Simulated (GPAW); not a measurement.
Two runs on PtS2 (1T monolayer).

The cell holds 3 atoms: 1 Pt and 2 S. Its edges and angles: a = 3.507 Å, b = 3.507 Å, c = 13.900 Å, α = 90.0°, β = 90.0°, γ = 120.0°. Vacuum lies along c.

```xyz
3
Lattice="3.5075 0.0000 0.0000 -1.7537 3.0376 0.0000 0.0000 0.0000 13.9000" Properties=species:S:1:pos:R:3
Pt    0.0000    0.0000    6.9500
S     0.0000    2.0250    8.1622
S     1.7537    1.0125    5.7378
```

The structure was relaxed with LDA. The runs that relaxed it are not among those shown. Spin-orbit coupling is left out unless a run names it.

The first (GPAW, one-shot HSE06 on LDA, PAW, 9×9×1 mesh, static) moved the gap on the mesh from 1.80 eV to 2.74 eV.

What gap does the second give (GPAW, one-shot Hartree-Fock on LDA, PAW, 9×9×1 mesh, static)?

7.36 eV, that is +4.62 eV from the first. Without screening, exchange opens the gap far too much.

Measured cost of this study's runs, whether or not they are used above (GPAW, PtS2, 3 atoms, cutoff 450 eV), all on 4 MPI ranks of Arm Neoverse V1, shared host:

| run | level | k-mesh | wall time |
| --- | --- | --- | --- |
| SCF | LDA | 12×12×1 | 11 s |
| hybrid levels | HSE06 on LDA | 9×9×1 | 5.9 s |
| hybrid levels | Hartree-Fock on LDA | 9×9×1 | 6.7 s |

Each time is that of one step. Some steps read the files of earlier runs, which need not all be listed here.

[Paths, hosts, dates, memory and timing lines, banners, echoed tables and standing remarks are left out of the program output.]

[Logs are printed without paths, hosts, clocks, repeated set-up lines and the standing remarks that a program may print on its own settings, such as how far it seeks lower states.]

[Runs of the session that timed out or met a known fault of the program may be left out.]

[Hosts, paths, dates, database ids (printed as entryN), source tags and the programs' standing remarks are cut or masked in the printed files.]
